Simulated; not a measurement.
## A ladder of settings on 2H-MoS2 hexagonal flake, bare edges (36 atoms)

One fixed geometry of 2H-MoS2 hexagonal flake, bare edges (36 atoms) is solved on a ladder of settings. A setting counts as converged where the r.m.s. difference of forces stays under 1 % of the r.m.s. force.

Main program and level: unnamed code; Kohn-Sham DFT, PBE, PAW (set soft_2), plane waves.

This is a report of a sequence of runs, with most program output left out.

### Step 1. Set-up

The cell holds 36 atoms: 12 Mo and 24 S. Its edges and angles: a = 19.480 Å, b = 19.122 Å, c = 13.130 Å, α = 90.0°, β = 90.0°, γ = 90.0°. It derives from MoS2 (2H-MoS2). 2H-MoS2 (a = 3.16 Å), rectangular cell with x along the zigzag direction; hexagon of inner radius 6 Å, 10 Å of vacuum; not relaxed, displaced by a Gaussian of 0.02 Å. Vacuum lies along a, b and c.

What the set-up can't give: The main run has no spin polarisation, so moments on Mo can't form in it, and no Hubbard term.

### Step 2. Plane-wave single point

This run is the reference for what follows, at a cutoff of 420 eV.

File input.yaml:

```yaml
crystal:
  lattice:
    - [19.48, 0.0, 0.0]
    - [0.0, 19.12213, 0.0]
    - [0.0, 0.0, 13.13]
  atoms:
    - { symbol: Mo, position: [0.25585, 0.45223, 0.49969] }
    - { symbol: S, position: [0.25626, 0.54606, 0.6185] }
    - { symbol: S, position: [0.25588, 0.54788, 0.38186] }
    - { symbol: Mo, position: [0.33805, 0.30856, 0.49898] }
    - { symbol: S, position: [0.4181, 0.26207, 0.6215] }
    - { symbol: S, position: [0.41895, 0.26169, 0.38169] }
    - { symbol: Mo, position: [0.41765, 0.45338, 0.49965] }
    - { symbol: S, position: [0.33758, 0.40245, 0.62047] }
[... 24 atom lines left out ...]
    - { symbol: S, position: [0.743, 0.5465, 0.61993] }
    - { symbol: S, position: [0.74247, 0.54618, 0.38086] }
    - { symbol: S, position: [0.66153, 0.68862, 0.6195] }
    - { symbol: S, position: [0.6622, 0.69105, 0.37839] }
kpoints:
  mp_grid: { grid: [1, 1, 1] }
hamiltonian:
  xc: pbe
scf:
  occupations: { method: fermi_dirac, width: 0.05 }
output:
  forces: true
  populations: true
  dos:
    method: { smearing: { sigma: 0.15 } }
    de: 0.1
    projected: { site_lists: { Mo: [Mo], S: [S] } }
  eigenvalues: true
  write_density: true
  write_potential: true
  volumetric_format: npy
  elf: true
```

On the command line:

```console
$ dft run input.yaml --threads 8 --pin off --max-ram 15872MiB --backend cpu --events-out ev --progress --plain --runs-dir out
```

It took 8.4 s on 8 threads of AMD EPYC 9R45, shared host; peak memory 3.6 GiB.

The program notes that the exchange-correlation potential is rough where the density is thin.

Numbers from this run:

```yaml
free_energy: -81127.5875 eV
free_energy_per_atom: -2253.5441 eV/atom
scf_cycles: 11
r_m_s_force_component: 0.7698 eV/Å
longest_force: 2.901 eV/Å
fermi_energy: -2.808 eV
levels_partly_filled_by_over_2_per_cent: 5
spilling_of_the_projection: 0.007507
```

The r.m.s. force component of 0.77 eV/Å sets the scale for the differences below.

### Step 3. Cutoff 300 eV

A lower cutoff means fewer plane waves; the question is what that does to the forces. It goes from 420 to 300 eV.

input.yaml, the sections that differ from step 2:

```yaml
output:
  forces: true
  populations: true
  dos:
    method: { smearing: { sigma: 0.08 } }
    de: 0.1
    projected: { site_lists: { Mo: [Mo], S: [S] } }
  eigenvalues: true
basis:
  ecutwfc: "300 eV"
# crystal, kpoints, hamiltonian, scf: as in step 2
```

Run time: 5.2 s. Hardware: 8 threads; peak memory 2.4 GiB; 35 s of CPU time.

The program notes that the cutoff lies under the one recommended for these potentials.

Forces differ from the reference by 11 meV/Å r.m.s., 1.5 % of their size, over a tolerance of 1 %; the energy by +27 meV/atom. The setting is coarser than the default on purpose.

### Step 4. Repeat of the reference

The input is that of the reference in all keys that bear on the result, so the run is a repeat.

input.yaml, as its differences from that of step 3:

```diff
@@ -17,3 +17,3 @@
   dos:
-    method: { smearing: { sigma: 0.08 } }
+    method: { smearing: { sigma: 0.15 } }
     de: 0.1
@@ -21,3 +21 @@
   eigenvalues: true
-basis:
-  ecutwfc: "300 eV"
```

The job ended after 7.8 s (8 threads; peak memory 3.6 GiB; 55 s of CPU time).

Forces differ from the reference by 0.003 meV/Å r.m.s., 3.0e-4 % of their size.

### Step 5. Dispersion D4

Semilocal functionals miss long-range dispersion, so a term for it is added. Such a term doesn't depend on the density, so the levels stay.

This step: Kohn-Sham DFT, PBE+D4, PAW (set soft_2), plane waves.

input.yaml, as its differences from that of step 4:

```diff
@@ -11,2 +11,3 @@
   xc: pbe
+  dispersion: d4
 scf:
```

Run time: 7.8 s. Hardware: 8 threads; peak memory 3.6 GiB; 55 s of CPU time.

Forces differ from the reference by 63 meV/Å r.m.s., 8.2 % of their size.

### Step 6. Cutoff 600 eV

A higher cutoff tests whether the basis of the reference is converged. It goes from 420 to 600 eV.

This step: Kohn-Sham DFT, PBE, PAW (set soft_2), plane waves.

input.yaml, as its differences from that of step 5:

```diff
@@ -11,3 +11,2 @@
   xc: pbe
-  dispersion: d4
 scf:
@@ -22 +21,3 @@
   eigenvalues: true
+basis:
+  ecutwfc: "600 eV"
```

It took 12 s on 8 threads; peak memory 5.8 GiB; 88 s of CPU time.

Forces differ from the reference by 0.36 meV/Å r.m.s., 0.047 % of their size, well within a tolerance of 1 %; the energy by -0.55 meV/atom. It took 12 s and 11 cycles; the reference's time can't be set against it, since the two runs asked for unlike analyses.

### Step 7. The ladder side by side

Each row is set against the plane-wave reference (Kohn-Sham DFT, PBE, PAW (set soft_2), plane waves; r.m.s. force component 0.770 eV/Å). Energies are set beside the reference only for runs with its functional, potentials and electron count. Times are for 8 threads of AMD EPYC 9R45, shared host. The reference's time includes ELF and grids, which some other runs skip.

| run | Δ force, r.m.s. (meV/Å) | share of r.m.s. force (%) | Δ energy (meV/atom) | cycles | time | host memory (GiB) |
| --- | --- | --- | --- | --- | --- | --- |
| reference | - | - | - | 11 | 8.4 s | 3.6 |
| cutoff 300 eV | 11.2 | 1.46 | 26.7 | 11 | 5.2 s | 2.4 |
| repeat of the reference | 0.003 | 3.0e-4 | 0 | 11 | 7.8 s | 3.6 |
| dispersion D4 | 63.1 | 8.19 | - | 11 | 7.8 s | 3.6 |
| cutoff 600 eV | 0.364 | 0.0473 | -0.554 | 11 | 12 s | 5.8 |

### Step 8. What the reference run shows

The comparisons rest on this run, so its electronic structure is set out here.

Neighbours are counted within 3.03 Å (S-Mo).

Length of the force by element and coordination:

```csv
element,coordination,atoms,mean length of the force (eV/Å),spread,least,most
Mo,all,12,1.66,0.802,0.619,2.90
Mo,4,6,2.41,0.251,2.13,2.90
Mo,6,6,0.898,0.271,0.619,1.41
S,all,24,0.912,0.375,0.151,1.52
S,2,12,0.933,0.211,0.557,1.39
S,3,12,0.891,0.486,0.151,1.52
```

Löwdin charges by element and coordination (they lack the spilled electrons, 0.065 e an atom on average):

```
element  coordination  atoms  mean charge (e)  spread    least    most
     Mo           all     12            0.441  0.0594    0.333   0.501
     Mo             4      6            0.464  0.0077    0.453   0.478
     Mo             6      6            0.417  0.0768    0.333   0.501
      S           all     24           -0.123  0.0927   -0.259  0.0028
      S             2     12           -0.214  0.0188   -0.259  -0.177
      S             3     12          -0.0318  0.0156  -0.0618  0.0028
```

Density of states as counts of states in windows of 0.5 eV (from the Fermi level), total and the larger projections:

```
from (eV)  to (eV)  total   S p  Mo d
      -10     -6.5    0.0   0.0   0.0
     -6.5       -6    2.0   1.3   0.6
       -6     -5.5   11.1   6.6   3.6
     -5.5       -5   10.4   6.6   3.1
       -5     -4.5   13.5   8.5   3.8
     -4.5       -4   15.4   9.5   4.6
       -4     -3.5   18.5  11.1   6.4
     -3.5       -3   15.8   9.8   5.0
       -3     -2.5   15.3   9.4   5.1
     -2.5       -2   20.2  14.1   5.2
       -2     -1.5    9.9   6.9   2.6
     -1.5       -1   13.5   5.6   7.3
       -1     -0.5    9.8   6.3   3.2
     -0.5        0   13.1   6.1   6.3
        0      0.5   14.1   3.7   8.8
      0.5        1   16.4   4.4  10.7
        1      1.5    5.6   2.0   3.2
      1.5        2   18.3   6.3  11.0
```

Between -26 and -10 eV lie 48 more states.

The stored curve holds about 216 of the 312 electrons; the rest, give or take the few that broadening carries across the Fermi level, lie in deeper levels below its range.

The levels nearest the highest filled one (over half full), pooled over k-points and spins:

```
level less the highest filled one (eV)  occupation
                                -0.360           2
                                -0.309        2.00
                                -0.272        2.00
                                -0.255        2.00
                               -0.0085        1.75
                                     0        1.71
                                 0.196        0.21
                                 0.206       0.175
                                 0.220       0.135
                                 0.335       0.014
                                 0.351        0.01
                                 0.521           0
```

ELF in the ab plane at fractional z = 0.378, with atoms of S within 0.2 Å of it. It is the smooth field of the valence electrons, not physical close to the nuclei.

Ten even steps from '0' (0.00) to '9' (0.88), each cell a mean:
```
00000000000000000000000000000000000000000000
00000000000000000000000000000000000000000000
00000000000000000000000000000000000000000000
00000000000000000000000000000000000000000000
00000011111000000110000000111100000000000000
00001356776421124554211135676542000000000000
00002689978863379879842488789974100000000000
00001589624872378327842586248973000000000000
01111135787631136887410147876421111000000000
36788874222467764223567653224678886420000000
58994279624883388427952696248843899631000000
46897787312687786214887884126877897531000000
12344433333334433343344323333345432100000000
00001368867962379768842489678741000000000000
00001489635872278537841487348862000000000000
00001246777421125775311136787531000000000000
00000000123577875214688764221000000000000000
00000000137971388427951598520000000000000000
00000000147999997216999998520000000000000000
00000000023567752002577764210000000000000000
00000000000111100000012211000000000000000000
00000000000000000000000000000000000000000000
00000000000000000000000000000000000000000000
00000000000000000000000000000000000000000000
```
Columns run along a (16.0 Å, from fractional 0.17 to 0.99 of the cell), rows up along b (19.1 Å). Atoms in or near the plane, at fractional coordinates: S at (0.26, 0.55), S at (0.42, 0.26), S at (0.34, 0.40), S at (0.42, 0.55), S at (0.34, 0.69), S at (0.58, 0.26), S at (0.50, 0.41), S at (0.58, 0.55), S at (0.50, 0.69), S at (0.66, 0.40), S at (0.74, 0.55), S at (0.66, 0.69).

Electrostatic potential energy in the ab plane at fractional z = 0.378, with atoms of S within 0.2 Å of it. With pseudopotentials it is smooth inside the atoms' cores, unlike the true potential.

Ten even steps from '0' (-37 eV) to '9' (2 eV), each cell a mean:
```
99999999999999999999999999999999999999999999
99999999999999999999999999999999999999999999
99999999999999999999999999999999999999999999
99999999999999999999999999999999999999999999
99999999999999999999999999999999999999999999
99999999999999999999999999999999999999999999
99999999999999996323689985224789974224899999
99999999999999983010389961000589960000699999
99999999999999998656899987657899997667999999
99999999999986678999876678999876789999876799
99999999999610006898500016898300038997200048
99999999999842247999742248998621268998521379
99999999999998999988998899888988899889998999
99999999999999986211589974112689973113789999
99999999999999984000389972000589860001699999
99999999999999998767899998778999998778999999
99999999999999999999864578999865689999999999
99999999999999999998500016998301028999999999
99999999999999999999853368999742379999999999
99999999999999999999999999999999999999999999
99999999999999999999999999999999999999999999
99999999999999999999999999999999999999999999
99999999999999999999999999999999999999999999
99999999999999999999999999999999999999999999
```
Columns run along a (16.0 Å, from fractional 0.00 to 0.82 of the cell; values clipped at the 3rd and 97th percentile), rows up along b (19.1 Å). Atoms in or near the plane, at fractional coordinates: S at (0.26, 0.55), S at (0.42, 0.26), S at (0.34, 0.40), S at (0.42, 0.55), S at (0.34, 0.69), S at (0.58, 0.26), S at (0.50, 0.41), S at (0.58, 0.55), S at (0.50, 0.69), S at (0.66, 0.40), S at (0.74, 0.55), S at (0.66, 0.69).

Mean Löwdin charges: Mo +0.44, S -0.12 e (they miss 0.75 % of the electrons, so they add up to more than the cell's charge). Charges this small depend on the projection, at times even in sign.

### Step 9. Structure statistics

Bonds and neighbours are counted at the geometry of the runs.

Normalised to the volume that the atoms fill. Pair distribution functions g(r), in bins of 0.2 Å:

```
r (Å)  total   S-S  S-Mo  Mo-Mo
 2.30   2.19  0.00  4.93   0.00
 2.50   2.09  0.00  4.70   0.00
 2.70   0.00  0.00  0.00   0.00
 2.90   0.00  0.00  0.00   0.00
 3.10   3.31  5.32  0.00   8.49
 3.30   0.16  0.27  0.00   0.35
 3.50   0.00  0.00  0.00   0.00
 3.70   0.00  0.00  0.00   0.00
 3.90   0.92  0.00  2.06   0.00
 4.10   0.18  0.00  0.40   0.00
 4.30   0.06  0.14  0.00   0.00
 4.50   0.94  2.10  0.00   0.00
 4.70   0.00  0.00  0.00   0.00
 4.90   0.00  0.00  0.00   0.00
 5.10   1.15  0.00  2.58   0.00
 5.30   0.00  0.00  0.00   0.00
 5.50   0.62  0.93  0.00   1.84
 5.70   0.00  0.00  0.00   0.00
 5.90   0.00  0.00  0.00   0.00
 6.10   0.00  0.00  0.00   0.00
 6.30   0.68  1.25  0.00   1.10
 6.50   0.00  0.00  0.00   0.00
 6.70   0.41  0.00  0.93   0.00
 6.90   0.03  0.04  0.04   0.00
 7.10   0.18  0.41  0.00   0.00
 7.30   0.00  0.00  0.00   0.00
 7.50   0.13  0.00  0.30   0.00
 7.70   0.00  0.00  0.00   0.00
```

Bonds by pair of elements; cutoffs follow the first minimum of g(r), held within bounds set by covalent radii, and pairs that aren't listed don't count as bonded:

| pair A-B | cutoff (Å) | bonds | mean length (Å) | spread (Å) | shortest (Å) | B about A | A about B |
| --- | --- | --- | --- | --- | --- | --- | --- |
| S-Mo | 3.03 | 60 | 2.40 | 0.029 | 2.33 | 2.5 | 5 |

How many atoms have how many bonded neighbours:

```
element  mean   2   3  4  6
     Mo     5   0   0  6  6
      S   2.5  12  12  0  0
```

Bond angles, per cent of each kind in bins of 5°:

```
angle (°)  S-Mo-S  Mo-S-Mo
    75–80     4.8      0.0
    80–85    57.1    100.0
    85–90     0.0      0.0
    90–95     0.0      0.0
   95–100     0.0      0.0
  100–105     0.0      0.0
  105–110     0.0      0.0
  110–115     0.0      0.0
  115–120     0.0      0.0
  120–125     0.0      0.0
  125–130     0.0      0.0
  130–135    15.9      0.0
  135–140    22.2      0.0
```

Bond angles (no mean is given where the spread exceeds 20°):

```csv
angle,count,mean (°),spread (°)
S-Mo-S,126,-,-
Mo-S-Mo,48,82.5,0.9
```

Bond length by coordination (bonds to H left out):

| element | coordination | atoms | mean bond length (Å) |
| --- | --- | --- | --- |
| Mo | 4 | 6 | 2.40 |
| Mo | 6 | 6 | 2.4 |
| S | 2 | 12 | 2.40 |
| S | 3 | 12 | 2.40 |

By these cutoffs 50 % of Mo atoms have 4 and as many 6 and 50 % of S atoms have 2 and as many 3 bonded neighbours.

The surroundings of Mo25, which bears the longest force, nearest first, numbered as they follow in the input and with coordinates relative to it.

```csv
atom,x,y,z,distance (Å),bonds,Löwdin charge (e),Fx,Fy,Fz (eV/Å)
Mo25,0.00,0.00,0.00,0.00,4,0.48,-0.20,-2.89,-0.06
S36,1.57,-0.95,-1.57,2.41,2,-0.22,-0.62,0.58,0.79
S26,-1.57,-0.95,1.60,2.43,3,-0.06,-0.04,1.32,-0.76
S35,1.55,-0.99,1.59,2.44,2,-0.19,-0.47,0.95,-0.52
S27,-1.61,-0.96,-1.56,2.44,3,-0.04,0.29,1.35,0.55
Mo32,1.56,-2.74,0.03,3.15,6,0.50,0.65,-0.32,-0.38
Mo22,-1.58,-2.76,0.00,3.18,6,0.34,-0.38,-0.35,0.42
Mo13,-3.21,-0.07,0.01,3.21,4,0.47,0.48,-2.04,0.38
```

The column of bonds counts only the pairs S-Mo within 3.03 Å; other neighbours, such as metal atoms beside each other in a compound, aren't counted, and periodic images can show an atom twice.

### Step 10. Summary of results

```yaml
free_energy_per_atom: -2253.5441 eV/atom
r_m_s_force_component: 0.7698 eV/Å
wall_time_of_the_5_dft_runs: 42 s
```

In words: Tightening the reference moves its forces by 0.047 % with a cutoff of 600 eV, within the tolerance. Of the other numerical variants, cutoff 300 eV (1.5 %) lies over 1 %. The change to dispersion D4 moves the forces by 63 meV/Å r.m.s. (8.2 %).

Levels near the Fermi energy are neither full nor empty under the smearing, so no gap is quoted. Counting bonds as in the table, 50 % of Mo atoms have 4 and as many 6 and 50 % of S atoms have 2 and as many 3 bonded neighbours.

What to keep in mind: The geometry was built by rule, was displaced at random and isn't relaxed at this level: its force components are 0.77 eV/Å r.m.s.

[Logs are printed without paths, hosts, clocks, repeated set-up lines and the standing remarks that a program may print on its own settings, such as how far it seeks lower states.]

[Hosts, paths, dates, database ids (printed as entryN), source tags and the programs' standing remarks are cut or masked in the printed files.]
